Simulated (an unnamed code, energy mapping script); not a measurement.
# CrTe2 in the CdI2 structure: exchange couplings from total energies, part 2 of 2

Wanted: the magnetic order of CrTe2 in the CdI2 structure, its couplings and an estimate of its ordering temperature, by PBE+U (3.5 eV).

PBE with U = 3.5 eV on Cr d, ortho-atomic projectors; plane waves, U on orthogonalised atomic orbitals unless named otherwise, collinear spin, no spin–orbit coupling.

So far. Step 4 (Order 1: parallel, cell A of 6 atoms): The run ends ferromagnetic.

### Step 5. Order 2: compensated +−, cell A of 6 atoms

This order reverses 4 of the 6 neighbours at 3.86 Å and 0 of the 2 neighbours at 5.87 Å, counted for an average magnetic atom.

input.yaml reads:

```yaml
crystal:
  lattice:
    - [-3.864146512, -2.8373e-05, 0.0]
    - [0.0, 0.0, -5.874184646]
    - [4.9144e-05, -6.692898087, 0.0]
  atoms:
    - { symbol: Cr, position: [0.5, 0.0, 0.5], spin: 3.0 }
    - { symbol: Cr, position: [0.0, 0.0, 0.0], spin: -3.0 }
    - { symbol: Te, position: [0.500000001, 0.736911985, 0.166666666] }
    - { symbol: Te, position: [0.0, 0.736911985, 0.666666666] }
    - { symbol: Te, position: [0.0, 0.263088015, 0.333333334] }
    - { symbol: Te, position: [0.499999999, 0.263088015, 0.833333334] }
magnetization:
  spin_polarized: true
kpoints:
  mp_grid: { grid: [6, 4, 4] }
hamiltonian:
  xc: pbe
  hubbard:
    sites:
      - { species: Cr, l: d, u_eff: 3.5 }
      - { site: 0, l: d, u_eff: 3.5, starting_ns: [{ spin: up, occupation_matrix: cr1_major }, { spin: down, occupation_matrix: cr1_minor }] }
      - { site: 1, l: d, u_eff: 3.5, starting_ns: [{ spin: up, occupation_matrix: cr1_minor }, { spin: down, occupation_matrix: cr1_major }] }
    projectors: ortho-atomic
    occupation_matrices:
      cr1_major:
        matrix:
          - [0.977, 0.0, 0.0, 0.0, 0.0]
          - [0.0, 0.779, 0.0, 0.0, -0.129]
          - [0.0, 0.0, 0.779, -0.129, 0.0]
          - [0.0, 0.0, -0.129, 0.894, 0.0]
          - [0.0, -0.129, 0.0, 0.0, 0.894]
      cr1_minor:
        matrix:
          - [0.052, 0.0, 0.0, 0.0, 0.0]
          - [0.0, 0.182, 0.0, 0.0, 0.088]
          - [0.0, 0.0, 0.182, 0.088, 0.0]
          - [0.0, 0.0, 0.088, 0.115, 0.0]
          - [0.0, 0.088, 0.0, 0.0, 0.115]
scf:
  occupations: { method: fermi_dirac, width: 0.05 }
output:
  eigenvalues: true
  write_density: true
  write_potential: true
  elf: true
  volumetric_format: npy
```

On the command line:

```bash
> dft run input.yaml --threads 4 --pin off --max-ram 8192MiB --backend cpu --events-out ev --progress --plain --runs-dir out
```

Numbers of over 12 decimals in the logs are rounded to 6 here.

Output:

```text
[...]
Crystal: 6 atoms, lattice volume = 151.920 Å³
Basis set: ecut = 420 eV, 2973 PW (Γ)
Bands: 59, of which v1, the nominal top of the filled ones, is band 46 counted from 1 (45 counted from 0)
Symmetry: 2 space group operations
k-points: 52 of 96
[...]
Starting moments: Σ|m| = 6 μB on 2 of 6 sites
[...]
the translation (0.5, 0, 0.5) carries every atom to within crystal.symmetry.tolerance of an atom of its element with the starting moment reversed, but both spin channels are solved: the dense FFT box has an odd point count along it
SCF iter   1: F=—  HF=-34672.831840 eV  |F-HF|=—  |Δ(HF+E_count)|=         —  Δρ=4.72e-2 (↑4.72e-2 ↓4.72e-2)  dr2=1.28e1  dr2_m=6.73e-1  M=0.000 μB ∫|m|=6.808 μB  β_m=1.00  ethr=3.10e-3  ⟨swp⟩=6.1  Hψ=22962  notcnv=0  defer=75
[...]
SCF iter  14: F=-34672.078059 eV  HF=-34672.078059 eV  |F-HF|=2.92e-9  |Δ(HF+E_count)|=   5.34e-8  Δρ=1.21e-6 (↑1.21e-6 ↓1.06e-6)  dr2=1.31e-8  dr2_m=3.20e-10  M=-0.000 μB ∫|m|=8.301 μB  ethr=1.09e-10  ⟨swp⟩=10.2  Hψ=19933  notcnv=0
SCF 1 converged in 14 iterations: F = -34672.078059 eV  dr2 = 1.31e-8
[...]
SCF converged after 14 iterations
Magnetization: -0.0000 μB (46.0000 up, 46.0000 down)
Absolute magnetization: 8.3209 μB (∫|ρ↑−ρ↓|, with the PAW one-centre terms)
[...]
Per-site moments (μB) at R_I (Å): [(3.371343, 1.119507), (-3.371351, 1.119507), (0.070964, 1.119507), (-0.070963, 1.119507), (-0.070963, 1.119507), (0.070964, 1.119507)]
Free energy (F): -34672.078059 eV
[...]
Internal energy: -34672.054548 eV  (E = F + TS)
E sigma→0 (E₀):  -34672.066304 eV
Entropy (-TS):   -0.023512 eV (-3.919 meV/atom)
Fermi energy:    10.550932 eV
[...]
--- Specified on-site occupations, and those of the state reported ---
  electrons in the specified blocks: 9.9380 specified, 9.9064 found
[...]
--- Band table (eV; the first three rows and the last of 104) ---
  k-point 0 ↑: bands = [... 42 lower, 9.3421, 10.0188, 11.5626, 11.5643, 11.9893, 12.3974, 12.4519, 13.4023, ... 9 higher]
  k-point 1 ↑: bands = [... 42 lower, 9.5905, 10.0549, 10.4359, 11.0590, 11.6404, 12.4888, 12.8043, 13.4241, ... 9 higher]
  k-point 2 ↑: bands = [... 42 lower, 9.2369, 10.2358, 10.3257, 10.5294, 10.9670, 12.6525, 13.0335, 13.4402, ... 9 higher]
  k-point 51 ↓: bands = [... 42 lower, 9.6121, 9.7271, 9.7998, 10.2061, 10.2817, 11.9518, 12.1423, 13.8692, ... 9 higher]
Occupation matrices written to <dir>
```

Elapsed: 26 s, on 4 threads of Arm Neoverse V1, shared host; peak memory 1.1 GiB.

Spin moment in the sphere by atom:

| atom | spin moment in the sphere (μB) |
| --- | --- |
| Cr1 | 3.37 |
| Cr2 | -3.37 |
| Te3 | 0.07 |
| Te4 | -0.07 |
| Te5 | -0.07 |
| Te6 | 0.07 |

The run ends antiferromagnetic, 56.24 meV a magnetic atom above the parallel order of its cell (energies taken at zero occupation width, not the printed F).

Spin density in the bc plane at fractional x = 0.000, with atoms of Cr and Te within 0.2 Å of it.

Values in e/Å³, 18 rows by 16 columns, each cell a mean:
```
-3.1 -1.4 -0.4 -0.1  0.0  0.0  0.0  0.0  0.0  0.0  0.0  0.0  0.0 -0.2 -0.6 -2.1
-0.9 -0.5 -0.2  0.0  0.0  0.0  0.0  0.0  0.0  0.0  0.0  0.0  0.0 -0.1 -0.1 -0.5
-0.2 -0.1 -0.1  0.0  0.0  0.0  0.0  0.0  0.0  0.0  0.0  0.0  0.0  0.0  0.0 -0.1
 0.0  0.0  0.0  0.0  0.0  0.0  0.0  0.0  0.0  0.0  0.0  0.0  0.0  0.0  0.0  0.0
 0.0  0.0  0.0  0.0  0.0  0.0  0.0  0.0  0.0  0.0  0.0  0.0  0.0  0.0  0.0  0.0
 0.0  0.0  0.0  0.0  0.0  0.0  0.0  0.0  0.0  0.0  0.0  0.0  0.0  0.0  0.0  0.0
 0.0  0.0  0.0  0.0  0.0  0.0  0.0  0.0  0.0  0.0  0.0  0.0  0.0  0.0  0.0  0.0
 0.0  0.0  0.0  0.0  0.0  0.0  0.0  0.0  0.0  0.0  0.0  0.0  0.0  0.0  0.0  0.0
 0.0  0.0  0.0  0.0  0.0  0.0  0.0  0.0  0.0  0.0  0.0  0.0  0.0  0.0  0.0  0.0
 0.0  0.0  0.0  0.0  0.0  0.0  0.0  0.0  0.0  0.0  0.0  0.0  0.0  0.0  0.0  0.0
 0.0  0.0  0.0  0.0  0.0  0.0  0.0  0.0  0.0  0.0  0.0  0.0  0.0  0.0  0.0  0.0
 0.0  0.0  0.0  0.0  0.0  0.0  0.0  0.0  0.0  0.0  0.0  0.0  0.0  0.0  0.0  0.0
 0.0  0.0  0.0  0.0  0.0  0.0  0.0  0.0  0.0  0.0  0.0  0.0  0.0  0.0  0.0  0.0
 0.0  0.0  0.0  0.0  0.0  0.0  0.0  0.0  0.0  0.0  0.0  0.0  0.0  0.0  0.0  0.0
-0.1  0.0  0.0  0.0  0.0  0.0  0.0  0.0  0.0  0.0  0.0  0.0  0.0  0.0 -0.1 -0.1
-0.4 -0.1  0.0  0.0  0.0  0.0  0.0  0.0  0.0  0.0  0.0  0.0  0.0 -0.1 -0.2 -0.4
-1.7 -0.7 -0.2 -0.1  0.0  0.0  0.0  0.0  0.0  0.0  0.0  0.0  0.0 -0.1 -0.5 -1.4
-4.4 -1.9 -0.5 -0.1  0.0  0.0  0.0  0.0  0.0  0.0  0.0  0.0  0.0 -0.2 -0.9 -3.1
```
Columns run along b (5.9 Å), rows up along c (6.7 Å). Atoms in or near the plane, at fractional coordinates: Cr at (0.00, 0.00), Te at (0.74, 0.67), Te at (0.26, 0.33).

ELF in the bc plane at fractional x = 0.000, with atoms of Cr and Te within 0.2 Å of it. It is the smooth field of the valence electrons, not physical close to the nuclei.

Values, 18 rows by 16 columns, each cell a mean:
```
0.88 0.70 0.29 0.15 0.16 0.11 0.05 0.02 0.02 0.04 0.10 0.17 0.19 0.17 0.46 0.80
0.56 0.37 0.17 0.18 0.19 0.13 0.07 0.04 0.06 0.18 0.34 0.46 0.47 0.31 0.20 0.40
0.18 0.15 0.17 0.20 0.18 0.12 0.07 0.07 0.21 0.48 0.60 0.62 0.65 0.63 0.42 0.21
0.20 0.14 0.15 0.16 0.13 0.09 0.07 0.13 0.45 0.63 0.56 0.47 0.47 0.56 0.61 0.44
0.25 0.11 0.09 0.08 0.07 0.06 0.07 0.23 0.61 0.59 0.40 0.16 0.15 0.33 0.50 0.51
0.26 0.09 0.05 0.04 0.04 0.04 0.07 0.30 0.66 0.55 0.24 0.02 0.02 0.17 0.42 0.47
0.25 0.10 0.07 0.08 0.07 0.06 0.07 0.26 0.64 0.57 0.30 0.06 0.05 0.22 0.44 0.48
0.23 0.17 0.24 0.31 0.33 0.27 0.18 0.19 0.50 0.61 0.50 0.34 0.31 0.42 0.52 0.47
0.23 0.35 0.51 0.55 0.56 0.57 0.49 0.28 0.28 0.52 0.59 0.54 0.52 0.55 0.53 0.35
0.30 0.52 0.53 0.47 0.45 0.51 0.60 0.55 0.25 0.23 0.39 0.48 0.49 0.44 0.31 0.20
0.37 0.50 0.42 0.21 0.12 0.25 0.51 0.64 0.42 0.13 0.10 0.14 0.16 0.14 0.11 0.15
0.39 0.46 0.33 0.06 0.01 0.08 0.42 0.63 0.54 0.15 0.04 0.04 0.04 0.05 0.06 0.14
0.39 0.49 0.37 0.12 0.03 0.14 0.46 0.64 0.50 0.13 0.05 0.05 0.06 0.06 0.07 0.15
0.36 0.57 0.53 0.39 0.31 0.40 0.56 0.64 0.35 0.10 0.07 0.09 0.11 0.12 0.12 0.16
0.21 0.43 0.63 0.62 0.57 0.58 0.61 0.49 0.17 0.07 0.08 0.13 0.18 0.18 0.15 0.14
0.30 0.21 0.35 0.57 0.61 0.56 0.43 0.21 0.07 0.05 0.09 0.16 0.21 0.18 0.17 0.30
0.75 0.50 0.21 0.24 0.30 0.24 0.13 0.05 0.03 0.04 0.08 0.15 0.18 0.16 0.36 0.70
0.93 0.77 0.35 0.15 0.14 0.10 0.05 0.02 0.01 0.03 0.07 0.12 0.14 0.19 0.57 0.88
```
Columns run along b (5.9 Å), rows up along c (6.7 Å). Atoms in or near the plane, at fractional coordinates: Cr at (0.00, 0.00), Te at (0.74, 0.67), Te at (0.26, 0.33).

### Step 6. Parallel start in cell B (6 atoms)

The parallel order again, as the reference for this cell.

This run holds the same structure in another cell (b 5.874 → 3.864 Å, c 6.693 → 11.748 Å, γ 90.0 → 120.0°).

input.yaml reads:

```yaml
crystal:
  lattice:
    - [3.864146512, 2.8373e-05, 0.0]
    - [-1.932097828, 3.346434857, 0.0]
    - [0.0, 0.0, 11.748369292]
  atoms:
    - { symbol: Cr, position: [0.0, 0.0, 0.0], spin: 3.0 }
    - { symbol: Cr, position: [0.0, 0.0, 0.5], spin: 3.0 }
    - { symbol: Te, position: [0.333333333, 0.666666667, 0.131544008] }
    - { symbol: Te, position: [0.333333333, 0.666666667, 0.631544008] }
    - { symbol: Te, position: [0.666666667, 0.333333333, 0.368455992] }
    - { symbol: Te, position: [0.666666667, 0.333333333, 0.868455992] }
magnetization:
  spin_polarized: true
kpoints:
  mp_grid: { grid: [7, 7, 2] }
hamiltonian:
  xc: pbe
  hubbard:
    sites:
      - { species: Cr, l: d, u_eff: 3.5 }
      - { site: 0, l: d, u_eff: 3.5, starting_ns: [{ spin: up, occupation_matrix: cr1_major }, { spin: down, occupation_matrix: cr1_minor }] }
      - { site: 1, l: d, u_eff: 3.5, starting_ns: [{ spin: up, occupation_matrix: cr1_major }, { spin: down, occupation_matrix: cr1_minor }] }
    projectors: ortho-atomic
    occupation_matrices:
      cr1_major:
        matrix:
          - [0.977, 0.0, 0.0, 0.0, 0.0]
          - [0.0, 0.779, 0.0, 0.0, -0.129]
          - [0.0, 0.0, 0.779, -0.129, 0.0]
          - [0.0, 0.0, -0.129, 0.894, 0.0]
          - [0.0, -0.129, 0.0, 0.0, 0.894]
      cr1_minor:
        matrix:
          - [0.052, 0.0, 0.0, 0.0, 0.0]
          - [0.0, 0.182, 0.0, 0.0, 0.088]
          - [0.0, 0.0, 0.182, 0.088, 0.0]
          - [0.0, 0.0, 0.088, 0.115, 0.0]
          - [0.0, 0.088, 0.0, 0.0, 0.115]
scf:
  occupations: { method: fermi_dirac, width: 0.05 }
output:
  eigenvalues: true
```

Output:

```text
[...]
Crystal: 6 atoms, lattice volume = 151.920 Å³
Basis set: ecut = 420 eV, 3015 PW (Γ)
Bands: 59, of which v1, the nominal top of the filled ones, is band 46 counted from 1 (45 counted from 0)
Symmetry: 12 space group operations
k-points: 18 of 98
[...]
Starting moments: Σ|m| = 6 μB on 2 of 6 sites
[...]
k-point 1 ↑: bands = [... 42 lower, 8.4293, 8.4293, 11.2942, 11.2942, 11.4047, 11.4047, 11.4047, 11.4047, ... 9 higher]
  k-point 2 ↑: bands = [... 42 lower, 8.2927, 9.0018, 9.4551, 10.2648, 11.0594, 11.0860, 11.1548, 11.4643, ... 9 higher]
  k-point 17 ↓: bands = [... 42 lower, 9.7579, 9.7579, 13.9554, 13.9554, 14.0999, 14.0999, 14.5139, 14.5139, ... 9 higher]
Occupation matrices written to <dir>
[key lines of the parts left out:]
SCF converged after 13 iterations
Magnetization: 5.6240 μB (48.8120 up, 43.1880 down)
Free energy (F): -34672.190851 eV
Fermi energy:    10.479897 eV
```

Run time: 6.2 s. Hardware: 4 threads; peak memory 0.68 GiB; 24 s of CPU time.

The run ends ferromagnetic. For each magnetic atom its energy differs from the parallel run of the first cell by -0.29 meV, an error that one common reference would have brought in.

### Step 7. Order 4: compensated +−, cell B of 6 atoms

This order reverses 0 of the 6 neighbours at 3.86 Å and 2 of the 2 neighbours at 5.87 Å, counted for an average magnetic atom.

input.yaml: that of step 6 with these lines changed.

```diff
@@ -7,3 +7,3 @@
     - { symbol: Cr, position: [0.0, 0.0, 0.0], spin: 3.0 }
-    - { symbol: Cr, position: [0.0, 0.0, 0.5], spin: 3.0 }
+    - { symbol: Cr, position: [0.0, 0.0, 0.5], spin: -3.0 }
     - { symbol: Te, position: [0.333333333, 0.666666667, 0.131544008] }
@@ -22,3 +22,3 @@
       - { site: 0, l: d, u_eff: 3.5, starting_ns: [{ spin: up, occupation_matrix: cr1_major }, { spin: down, occupation_matrix: cr1_minor }] }
-      - { site: 1, l: d, u_eff: 3.5, starting_ns: [{ spin: up, occupation_matrix: cr1_major }, { spin: down, occupation_matrix: cr1_minor }] }
+      - { site: 1, l: d, u_eff: 3.5, starting_ns: [{ spin: up, occupation_matrix: cr1_minor }, { spin: down, occupation_matrix: cr1_major }] }
     projectors: ortho-atomic
```

Output:

```text
[...]
Crystal: 6 atoms, lattice volume = 151.920 Å³
Basis set: ecut = 420 eV, 3015 PW (Γ)
Bands: 59, of which v1, the nominal top of the filled ones, is band 46 counted from 1 (45 counted from 0)
Symmetry: 6 space group operations
k-points: 18 of 98
[...]
Starting moments: Σ|m| = 6 μB on 2 of 6 sites
[...]
k-point 1 ↑: bands = [... 42 lower, 11.0998, 11.1443, 11.1443, 11.4355, 11.4355, 13.0027, 13.0027, 13.8549, ... 9 higher]
  k-point 2 ↑: bands = [... 42 lower, 10.0523, 10.6820, 10.7693, 11.1631, 11.5239, 12.5249, 12.8425, 13.7710, ... 9 higher]
  k-point 17 ↓: bands = [... 42 lower, 8.5533, 8.6487, 8.8267, 9.5298, 10.0882, 11.8497, 11.9630, 14.2415, ... 9 higher]
Occupation matrices written to <dir>
[key lines of the parts left out:]
SCF converged after 13 iterations
Magnetization: 0.0000 μB (46.0000 up, 46.0000 down)
Free energy (F): -34672.309365 eV
Fermi energy:    10.527246 eV
```

Run time: 3.7 s. Hardware: 4 threads; peak memory 0.68 GiB.

The run ends antiferromagnetic, 56.62 meV a magnetic atom below the parallel order of its cell (energies taken at zero occupation width, not the printed F).

### Step 8. The fit

Each energy difference is a sum of couplings weighted by the pairs that the order reverses. A few near shells are fitted to the differences by least squares. Energies are those extrapolated to zero occupation width, not the free energies F.

Energies from the parallel order of the same cell:

| order | atoms | energy (meV a magnetic atom) | moments (μB) | moments kept as typed | opposed neighbours at 3.86, 5.87 Å |
| --- | --- | --- | --- | --- | --- |
| parallel in cell A | 6 | 0.00 | 3.37 | yes | 0, 0 |
| compensated +− in cell A | 6 | 56.24 | 3.37 | yes | 4, 0 |
| parallel in cell B | 6 | 0.00 | 3.35 | yes | 0, 0 |
| compensated +− in cell B | 6 | -56.62 | 3.46 | yes | 0, 2 |

Fitted to E = −Σ J e·e over ordered pairs of unit vectors (J > 0 favours parallel moments):

| pair | distance (Å) | neighbours | J (meV) |
| --- | --- | --- | --- |
| Cr–Cr | 3.86 | 6 | 7.03 |
| Cr–Cr | 5.87 | 2 | -14.2 |

These orders cannot tell some unfitted shells from fitted ones: the value at 3.86 Å holds J(3.86) + J(6.69) + 2 J(7.03) and the value at 5.87 Å holds J(5.87) + 6 J(7.03); other unfitted shells add to the values wholly or in part. No temperature is drawn.

Limits of this fit: a shell as near as the strongest one is not fixed by these orders, so no temperature is drawn.

### Step 9. Outcome

```yaml
lowest_order_tried: compensated +− in cell B
largest_fitted_value_a_combination_of_shells_cr_cr_at_5p87_a: -14.2 meV
```

Of the orders tried, CrTe2 in the CdI2 structure prefers the order “compensated +− in cell B” under PBE+U (3.5 eV), with 0 of 6 neighbours at 3.86 Å and 2 of 2 neighbours at 5.87 Å opposed. Orders that were not tried, spirals among them, may lie lower. The largest fitted value is -14 meV, at 5.87 Å. It is a combination of shells that these orders cannot split, so neither its size nor its sign can be laid on that pair alone. The orders also reverse pairs at 6.69 and 7.03 Å, which are not fitted, so the fitted values hold their part too. No fitted order reverses the pairs at 7.73 Å, so their coupling is unknown and is set to zero in the model. 2 energy differences fix 2 couplings with none to spare, so the fit tests nothing. In the fitted orders moments change by up to 3.3 % against the parallel run of the same cell, so their size stays put. A shell as near as the strongest one is not fixed by these orders, so no temperature is given. Every order is gapless on its mesh at this level. In a metal exchange reaches farther, and a short model of fixed moments is less apt. With a near shell that the orders cannot separate, no temperature is given. The cell was built from a prototype and relaxed; a distortion that needs a larger cell, or another structure that the compound may prefer, is not captured.

[Logs and program files are shortened in this print: banners, set-up blocks, solver, clock and traceback lines can be left out without a mark of their own.]

[Logs are printed without paths, hosts, clocks, repeated set-up lines and the standing remarks that a program may print on its own settings, such as how far it seeks lower states.]

[Hosts, paths, dates, database ids (printed as entryN), source tags and the programs' standing remarks are cut or masked in the printed files.]

[Where a cell is said to come from a database of computed structures, the database is the Materials Project.]
